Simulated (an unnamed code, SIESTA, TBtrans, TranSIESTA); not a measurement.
# Transport through two Na(100) faces with their outer planes 4.4 Å apart, part 2 of 5

A study of how the conductance of two Na(100) faces with their outer planes 4.4 Å apart changes with the level of theory. The current runs along the third cell vector; the first and last atoms are layers of the leads.

SIESTA 5.4.2, TranSIESTA 5.4.2, TBtrans 5.4.2 and the unnamed code; PBE, numerical atomic orbitals (DZP), PseudoDojo norm-conserving files converted to PSML; other levels are named step by step (the session's first sound run).

So far. Step 2 (One principal layer of the lead): SIESTA lists orbital radii in bohr. The longest on the lead's atoms, 8.81 bohr, is 4.66 Å, so two such orbitals overlap up to 9.32 Å; the nearest atoms of layers two apart are 10.91 Å apart. The projectors of the pseudopotentials let the Hamiltonian reach a little farther than the overlap. Step 3 (The junction at zero bias, case PBE, DZP): The open region is not held to a fixed charge; it ends 0.0024 electron under neutrality, which is small.

**4. T(E) at 0 V, case PBE, DZP**

This step: PBE, numerical atomic orbitals (DZP), PseudoDojo norm-conserving files converted to PSML; open system by non-equilibrium Green functions (TBtrans 5.4.2).

T(E) comes from the Green function of the saved Hamiltonian with both leads attached, energy by energy.

Input file TBT.fdf:

```
TS.Voltage 0 eV
%block TBT.k
  12 0 0 0.0
  0 12 0 0.0
  0 0 1 0.0
%endblock TBT.k
%block TBT.Contour.line
  from -1.02 eV to 1.02 eV
  delta 0.04 eV
  method mid-rule
%endblock TBT.Contour.line
TBT.T.Bulk true
TBT.DOS.Gf true
TBT.T.Eig 0
TBT.Elecs.Eta 0.0001 eV
%include DEV.fdf
```

Command:

```console
$ OMP_NUM_THREADS=1 mpirun -n 4 tbtrans TBT.fdf > dzp.tbt0.out
```

Numbers of over 12 decimals in the logs are rounded to 6 here.

The program printed:

```text
[set-up: chosen lines alone; mixer, timer, moment and ruler lines and repeats of a warning are left out throughout]
                           *  WELCOME TO TBtrans  *
reinit: Reading from file TBT.fdf
reinit: System Label: DEV
tbt: Number of transport k-points = 74
tbt: Electronic temperature (reference)             =  300.0000 K
tbt: No applied bias
tbt:           >> Electrodes <<
tbt: >> Left
tbt:   Chemical shift                               =    0.000000 eV
tbt:   Electronic temperature                       =  300.000000 K
tbt:   Electrode self-energy imaginary Eta          =  0.1000E-03 eV
tbt: >> Right
tbt:   Chemical shift                               =    0.000000 eV
tbt:   Electronic temperature                       =  300.000000 K
tbt:   Electrode self-energy imaginary Eta          =  0.1000E-03 eV
ts:              >> TBtrans contour <<
 Left principal cell is perfect!
 Right principal cell is perfect!
Region (4): [A]-device
  [ 5 -- 8 ]
  [ 1 -- 4 ]
  [ 5 -- 7 ]
  [ 9 -- 12 ]
  [ 6 -- 8 ]
Region (2): [TRI] device region
tbt: Estimated file size of DEV.TBT.nc: 1.603 MB
[...]
Currents (ensure entire Fermi function window):
Left -> Right, V [V] / I [A]:  0.00000     V /  0.00000     A
Left -> Right, V [V] / P [W]:  0.00000     V /  0.00000     W
```

Numbers from this step:

| Item | Value |
| --- | --- |
| transmission at the Fermi level | 0.5043 |
| open channels of the lead | 1.229 |
| conductance | 0.5042 G₀ |
| conductance per area | 2.21e14 S/m² |
| thermopower | -4.789 μV/K |

One spin. Transmission against energy, zero at the Fermi level:

| energy (eV) | transmission |
| --- | --- |
| -1.000 | 0.217 |
| -0.960 | 0.227 |
| -0.880 | 0.246 |
| -0.840 | 0.257 |
| -0.800 | 0.267 |
| -0.720 | 0.288 |
| -0.680 | 0.299 |
| -0.640 | 0.310 |
| -0.560 | 0.332 |
| -0.520 | 0.344 |
| -0.440 | 0.367 |
| -0.400 | 0.379 |
| -0.360 | 0.391 |
| -0.280 | 0.415 |
| -0.240 | 0.427 |
| -0.200 | 0.439 |
| -0.120 | 0.465 |
| -0.080 | 0.478 |
| -0.040 | 0.491 |
| 0.000 | 0.504 |
| 0.040 | 0.517 |
| 0.080 | 0.531 |
| 0.120 | 0.544 |
| 0.200 | 0.571 |
| 0.240 | 0.585 |
| 0.280 | 0.599 |
| 0.360 | 0.626 |
| 0.400 | 0.641 |
| 0.440 | 0.655 |
| 0.520 | 0.683 |
| 0.560 | 0.698 |
| 0.640 | 0.729 |
| 0.680 | 0.744 |
| 0.720 | 0.760 |
| 0.800 | 0.753 |
| 0.840 | 0.767 |
| 0.880 | 0.753 |
| 0.960 | 0.717 |
| 1.000 | 0.704 |

At the mean Fermi level; k in fractions of b1, b2. Transmission by k, the first 40 of 74 rows:

| k1 | k2 | weight | t |
| --- | --- | --- | --- |
| -0.4167 | 0 | 0.01389 | 0.485 |
| -0.3333 | 0 | 0.01389 | 0.6551 |
| -0.25 | 0 | 0.01389 | 0.797 |
| -0.1667 | 0 | 0.01389 | 0.874 |
| -0.08333 | 0 | 0.01389 | 0.9089 |
| 0 | 0 | 0.006944 | 0.9186 |
| 0.5 | 0 | 0.006944 | 0.4225 |
| -0.4167 | 0.08333 | 0.01389 | 0.4538 |
| -0.3333 | 0.08333 | 0.01389 | 0.6334 |
| -0.25 | 0.08333 | 0.01389 | 0.7789 |
| -0.1667 | 0.08333 | 0.01389 | 0.8605 |
| -0.08333 | 0.08333 | 0.01389 | 0.8983 |
| 0 | 0.08333 | 0.01389 | 0.9089 |
| 0.08333 | 0.08333 | 0.01389 | 0.8983 |
| 0.1667 | 0.08333 | 0.01389 | 0.8605 |
| 0.25 | 0.08333 | 0.01389 | 0.7789 |
| 0.3333 | 0.08333 | 0.01389 | 0.6334 |
| 0.4167 | 0.08333 | 0.01389 | 0.4538 |
| 0.5 | 0.08333 | 0.01389 | 0.387 |
| -0.4167 | 0.1667 | 0.01389 | 0.3657 |
| -0.3333 | 0.1667 | 0.01389 | 0.5677 |
| -0.25 | 0.1667 | 0.01389 | 0.722 |
| -0.1667 | 0.1667 | 0.01389 | 0.8143 |
| -0.08333 | 0.1667 | 0.01389 | 0.8605 |
| 0 | 0.1667 | 0.01389 | 0.874 |
| 0.08333 | 0.1667 | 0.01389 | 0.8605 |
| 0.1667 | 0.1667 | 0.01389 | 0.8143 |
| 0.25 | 0.1667 | 0.01389 | 0.722 |
| 0.3333 | 0.1667 | 0.01389 | 0.5677 |
| 0.4167 | 0.1667 | 0.01389 | 0.3657 |
| 0.5 | 0.1667 | 0.01389 | 0.291 |
| -0.4167 | 0.25 | 0.01389 | 0.2538 |
| -0.3333 | 0.25 | 0.01389 | 0.454 |
| -0.25 | 0.25 | 0.01389 | 0.6178 |
| -0.1667 | 0.25 | 0.01389 | 0.722 |
| -0.08333 | 0.25 | 0.01389 | 0.7789 |
| 0 | 0.25 | 0.01389 | 0.797 |
| 0.08333 | 0.25 | 0.01389 | 0.7789 |
| 0.1667 | 0.25 | 0.01389 | 0.722 |
| 0.25 | 0.25 | 0.01389 | 0.6178 |

Mulliken DOS an atom, one spin over height of the atomic layer and energy from the Fermi level.

Ten even steps from '0' (0.163 states/eV) to '9' (0.369 states/eV), each cell a mean:
```
3883
3993
3993
3993
2882
1881
1771
1771
1771
1661
1661
1661
1551
0550
0440
0440
0440
0330
0330
0330
0220
0220
```
Columns: height of the atomic layer (Å) from 9.45 to 18.1 (not evenly spaced); rows upwards: energy from the Fermi level (eV) from -1 to 1.

One spin. Open channels of the lead against energy, zero at the Fermi level:

energy (eV), open channels of the lead and a bar from the least value:
```
   -1.000       0.84 
   -0.920       0.84 
   -0.800       0.95 #####
   -0.720       0.95 #####
   -0.600       1.01 ########
   -0.520       1.01 ########
   -0.440       1.01 ########
   -0.320       1.03 #########
   -0.240       1.12 #############
   -0.160       1.17 ################
   -0.040       1.23 ##################
    0.000       1.23 ##################
    0.040       1.23 ##################
    0.160       1.28 #####################
    0.240       1.28 #####################
    0.320       1.28 #####################
    0.440       1.34 #######################
    0.520       1.37 #########################
    0.600       1.48 ##############################
    0.720       1.48 ##############################
    0.800       1.46 #############################
    0.920       1.33 #######################
    1.000       1.27 ####################
```

One spin; device region. Density of states, device against energy, zero at the Fermi level; read off at these points:

| energy (eV) | density of states, device (states/eV) |
| --- | --- |
| -1.000 | 0.732 |
| -0.920 | 0.738 |
| -0.800 | 0.796 |
| -0.720 | 0.814 |
| -0.600 | 0.822 |
| -0.520 | 0.844 |
| -0.440 | 0.845 |
| -0.320 | 0.847 |
| -0.240 | 0.891 |
| -0.160 | 0.923 |
| -0.040 | 0.980 |
| 0.000 | 0.986 |
| 0.040 | 0.990 |
| 0.160 | 0.996 |
| 0.240 | 1.02 |
| 0.320 | 1.02 |
| 0.440 | 1.06 |
| 0.520 | 1.07 |
| 0.600 | 1.13 |
| 0.720 | 1.22 |
| 0.760 | 1.23 |
| 0.800 | 1.18 |
| 0.920 | 1.16 |
| 0.960 | 1.20 |
| 1.000 | 1.04 |

The conductance is 0.504 G0. By hand: With G0 = 2e²/h = 77.48 µS, G = 0.504 × 77.48 µS = 39.1 µS, a resistance of 25.6 kΩ a cell. Mott's formula S = −(π²k²T/3e) d ln T/dE has the factor 7.33 µV/K × eV at 300 K; T(−0.05 eV) = 0.4878 and T(+0.05 eV) = 0.5206 give a slope of 0.651 per eV and S ≈ -4.77 µV/K, against -4.79 from the full integral. Per area that is a resistance of 0.00452 Ω µm², or 2.66 fΩ m² once the contact resistance of the lead's 1.229 channels (thermal mean) is taken off.

**5. The same cell by plane waves**

This step: PBE, plane waves with PAW; transmission by layers (unnamed code).

Plane waves have no basis tied to the atoms, so this run checks the orbital bases from outside. It uses PAW potentials and a periodic cell whose end atoms stand for the leads. Level: PBE, plane waves with PAW; transmission by layers.

Input file input.yaml:

```yaml
crystal:
  lattice:
    - [4.2, 0.0, 0.0]
    - [0.0, 4.2, 0.0]
    - [0.0, 0.0, 27.5]
  atoms:
    - { symbol: Na, position: [0.0, 0.0, 0.0381818182] }
    - { symbol: Na, position: [0.5, 0.5, 0.1145454545] }
    - { symbol: Na, position: [0.0, 0.0, 0.1909090909] }
    - { symbol: Na, position: [0.5, 0.5, 0.2672727273] }
    - { symbol: Na, position: [0.0, 0.0, 0.3436363636] }
    - { symbol: Na, position: [0.5, 0.5, 0.42] }
    - { symbol: Na, position: [0.0, 0.0, 0.58] }
    - { symbol: Na, position: [0.5, 0.5, 0.6563636364] }
    - { symbol: Na, position: [0.0, 0.0, 0.7327272727] }
    - { symbol: Na, position: [0.5, 0.5, 0.8090909091] }
    - { symbol: Na, position: [0.0, 0.0, 0.8854545455] }
    - { symbol: Na, position: [0.5, 0.5, 0.9618181818] }
kpoints:
  mp_grid: { grid: [6, 6, 1] }
hamiltonian:
  xc: pbe
scf:
  occupations: { method: fermi_dirac, width: 0.05 }
output:
  transmission: { leads: [[0, 2]], e_range: [-1.0, 1.0], de: 0.04, kmesh: [12, 12] }
  write_potential: true
  write_density: true
  volumetric_format: npy
```

Command:

```console
$ dft run input.yaml --threads 4 --pin off --max-ram 7168MiB --backend cpu --events-out ev --progress --plain --runs-dir out
```

The program printed:

```text
Engine: dft, aarch64-unknown-linux-gnu
Pseudopotentials: kind: paw
Pseudopotential: Na, paw, valence charge 9, recommended cutoff 420 eV (normal), Na.paw
Functional definition: PBE
  parameter kappa = 0.804
  parameter beta = 0.066725
  exchange = pbe_x(kappa = kappa, mu = beta*pi^2/3)
  correlation = pbe_c(beta = beta)
Crystal: 12 atoms, lattice volume = 485.100 Å³
Basis set: ecut = 420 eV, 9383 PW (Γ)
Bands: 66, of which v1, the nominal top of the filled ones, is band 54 counted from 1 (53 counted from 0)
Symmetry: 16 space group operations
Space group: P4/nmm (ITA 129), of the structure as read, at distance tolerance 7.9e-5 Å
k-points: 10 of 36
Non-local potential: Na, projectors of the file, l = 0: 3, l = 1: 2, l = 2: 1
PAW form: soft (Blöchl's): semilocal exchange-correlation on the pseudo side does not see the compensation charge
PAW one-centre angular grid: Na, 110 points (default); XC on 64 Gauss nodes
Initial density: superposition of atomic densities (neutral atoms: chi_scale 0, normalization atom), corrected by the library's trained network
Initial wavefunctions: pseudopotential atomic-orbital guess
Functional: x = pbe(κ = 0.804, μ = 0.219515), c = pbe(β = 0.066725)
SCF iter   1: F=—  HF=-17836.719294 eV  |F-HF|=—  |Δ(HF+E_count)|=         —  Δρ=1.30e-3  dr2=9.38e-1  ethr=1.77e-3  ⟨swp⟩=9.2  Hψ=2682  notcnv=0  defer=6
preconditioner: auto → LDOS  [metal: Δε(μ)=0.045 eV  Ē_g=3.057 eV  σ=0.050 eV  W_gap=0.22  n_scr=74 (ndim 8)  ℏωp=5.8 eV  f_vac=0.062  D(μ)=6.99/eV (n_scr^D=34)  β→1.0]
SCF iter   2: F=—  HF=-17836.690768 eV  |F-HF|=—  |Δ(HF+E_count)|=   2.85e-2  Δρ=7.54e-4  dr2=8.97e-3  ethr=8.69e-4  ⟨swp⟩=1.3  Hψ=763  notcnv=0  defer=8
SCF iter   3: F=—  HF=-17836.689794 eV  |F-HF|=—  |Δ(HF+E_count)|=   9.74e-4  Δρ=6.02e-4  dr2=5.28e-3  ethr=8.30e-6  ⟨swp⟩=2.0  Hψ=1173  notcnv=0  defer=9
SCF iter   4: F=—  HF=-17836.689140 eV  |F-HF|=—  |Δ(HF+E_count)|=   6.53e-4  Δρ=1.24e-4  dr2=3.15e-4  ethr=4.89e-6  ⟨swp⟩=2.0  Hψ=999  notcnv=0  defer=9
SCF iter   5: F=—  HF=-17836.689102 eV  |F-HF|=—  |Δ(HF+E_count)|=   3.82e-5  Δρ=1.88e-5  dr2=2.20e-5  ethr=2.92e-7  ⟨swp⟩=2.8  Hψ=1075  notcnv=0  defer=9
SCF iter   6: F=—  HF=-17836.689133 eV  |F-HF|=—  |Δ(HF+E_count)|=   3.06e-5  Δρ=5.12e-6  dr2=6.96e-7  ethr=2.04e-8  ⟨swp⟩=1.8  Hψ=659  notcnv=0  defer=9
SCF iter   7: F=—  HF=-17836.689133 eV  |F-HF|=—  |Δ(HF+E_count)|=   1.79e-8  Δρ=2.10e-6  dr2=1.05e-7  ethr=9.26e-11  ⟨swp⟩=9.4  Hψ=2167  notcnv=0
SCF iter   8: F=-17836.689133 eV  HF=-17836.689133 eV  |F-HF|=3.96e-9  |Δ(HF+E_count)|=   4.98e-9  Δρ=9.02e-7  dr2=4.44e-9  ethr=9.26e-11  ⟨swp⟩=2.1  Hψ=1273  notcnv=0
SCF 1 converged in 8 iterations: F = -17836.689133 eV  dr2 = 4.44e-9
  greatest PAW one-centre occupation: 0.999 electrons in one spin orbital (limit 2), on the Na atom at site 6 (counted from 0), in its partial waves of l = 0
transmission: 108 of 1064 steps passed
transmission: 214 of 1064 steps passed
[...]
transmission: 1064 of 1064 steps passed
SCF converged after 8 iterations
Free energy (F): -17836.689133 eV
Harris-Foulkes:  -17836.689133 eV  (|F-HF|=3.96e-9)
Internal energy: -17836.627858 eV  (E = F + TS)
E sigma→0 (E₀):  -17836.658495 eV
Entropy (-TS):   -0.061275 eV (-5.106 meV/atom)
Fermi energy:    1.376880 eV
--- Per-component energies (eV) ---
  E_band       = -2935.308437
  E_kinetic    = 1441.019307
  E_local      = -19397.109852  (includes V_loc(G=0)·N_el)
  E_nonlocal   = 1381.067335
  E_hartree    = 7354.546299
  E_xc         = -459.382109
  E_vxc        = -590.220220  (∫ρ·V_xc dr)
  E_paw        = -3157.989932  (= ΣΔE_a)
  E_vpaw       = -479.153262  (= ΣTr[D̂ρ^β])
  E_aug_tail   = -0.000396  (compensation charges beyond the density's cutoff)
  E_ewald      = -4998.778510
  E_smearing   = -0.061275  (= −TS)
  E_closure    = 0.000000  (closes the sum)
  Σ components = -17836.689133   (vs F -17836.689133, Δ=0.00e0)
--- Band table (eV; the first three rows and the last of 10) ---
  k-point 0: bands = [... 50 lower, -1.4464, -1.0092, -0.7092, 0.0508, 0.3165, 1.4915, 1.6024, 3.2436, ... 8 higher]
  k-point 1: bands = [... 50 lower, -1.2041, -0.7686, -0.4699, 0.2872, 0.5514, 1.7213, 1.8295, 3.4324, ... 8 higher]
  k-point 2: bands = [... 50 lower, -0.4835, -0.0534, 0.2422, 0.9891, 1.2496, 1.9497, 2.0949, 2.2862, ... 8 higher]
  k-point 9: bands = [... 50 lower, 2.3419, 2.3419, 2.5445, 2.5445, 2.6687, 2.6687, 2.8216, 2.8216, ... 8 higher]
--- Transmission ---
  basis      : 149 plane waves across, 38 finite elements along
  points     : 28, standing for a mesh of 12 x 12
  energies   : 51 from -1.000000 to 1.000000 eV about the Fermi level, 0.040000 eV apart; the leads are filled to 0.000000 eV, and channels, transmission and decay are at 0.000000 eV
  crystal 0  : Na2, at the sites [0, 2], period 4.2000 Å, over 25.20 Å; its Hamiltonian steps by up to 44.3 meV: too much for a lead, lay more layers or, if its atoms are ordered, name the step of that order
    offset         : up to 0.0000 Å between an atom of the period and one for which it stands
    channels       : 1.229167e0 a spin
    conductance    : none, the energies end too early or step too widely for 300 K: set another output.transmission.e_range or a lower de, or, where they end at an eighth of basis.ecutwfc, a higher one
    slowest decay  : 0.3078 /Å at (0.5000, 0.4167)
  junction   : crystal 0 to crystal 0, 0.70 to 24.00 Å
    transmission   : 5.049284e-1 a spin
    conductance    : none, the energies end too early or step too widely for 300 K: set another output.transmission.e_range or a lower de, or, where they end at an eighth of basis.ecutwfc, a higher one
```

Elapsed: 2.1 min, on 4 threads; peak memory 0.94 GiB.

In the SCF lines HF is the Harris–Foulkes energy and dr2 the Hartree energy of the density residual, in eV; the loop may stop once dr2 is under the threshold and the program's other checks hold. Hψ counts applications of the Hamiltonian.

This step gave:

* free energy: -17836.6891 eV
* transmission at the Fermi level: 0.5049

One spin. Transmission against energy, zero at the Fermi level:

energy (eV), transmission and a bar from the least value:
```
   -1.000      0.211 
   -0.920      0.230 #
   -0.880      0.245 ##
   -0.800      0.226 #
   -0.720      0.281 ####
   -0.640      0.311 #####
   -0.600      0.311 #####
   -0.520      0.343 #######
   -0.440      0.361 ########
   -0.360      0.394 #########
   -0.320      0.368 ########
   -0.240      0.427 ###########
   -0.160      0.440 ############
   -0.120      0.472 #############
   -0.040      0.474 ##############
    0.000      0.505 ###############
    0.040      0.525 ################
    0.120      0.544 #################
    0.160      0.561 ##################
    0.240      0.593 ####################
    0.320      0.629 ######################
    0.360      0.589 ####################
    0.440      0.654 #######################
    0.520      0.693 #########################
    0.600      0.713 ##########################
    0.640      0.737 ###########################
    0.720      0.775 #############################
    0.800      0.792 ##############################
    0.880      0.784 ##############################
    0.920      0.773 #############################
    1.000      0.724 ###########################
```

One spin. Open channels of the lead against energy, zero at the Fermi level:

energy (eV), open channels of the lead and a bar from the least value:
```
   -1.000       0.84 
   -0.920       0.84 
   -0.880       0.84 
   -0.800       0.84 
   -0.720       0.95 #####
   -0.640       0.95 #####
   -0.600       0.95 #####
   -0.520       1.01 #######
   -0.440       1.01 #######
   -0.360       1.01 #######
   -0.320       0.98 ######
   -0.240       1.12 ############
   -0.160       1.09 ###########
   -0.120       1.17 ###############
   -0.040       1.20 ################
    0.000       1.23 #################
    0.040       1.23 #################
    0.120       1.23 #################
    0.160       1.23 #################
    0.240       1.28 ####################
    0.320       1.28 ####################
    0.360       1.26 ##################
    0.440       1.34 ######################
    0.520       1.34 ######################
    0.600       1.48 ############################
    0.640       1.48 ############################
    0.720       1.48 ############################
    0.800       1.52 ##############################
    0.880       1.47 ############################
    0.920       1.44 ##########################
    1.000       1.30 ####################
```

The transmission at the Fermi level is 0.505.

At the Fermi level the transmission is 0.505.

(Continued in part 3 of 5.)

[Logs are printed without paths, hosts, clocks, repeated set-up lines and the standing remarks that a program may print on its own settings, such as how far it seeks lower states.]

[Hosts, paths, dates, database ids (printed as entryN), source tags and the programs' standing remarks are cut or masked in the printed files.]

[The hand estimate by Mott's formula is printed only where it lies within 25 % of the full integral.]
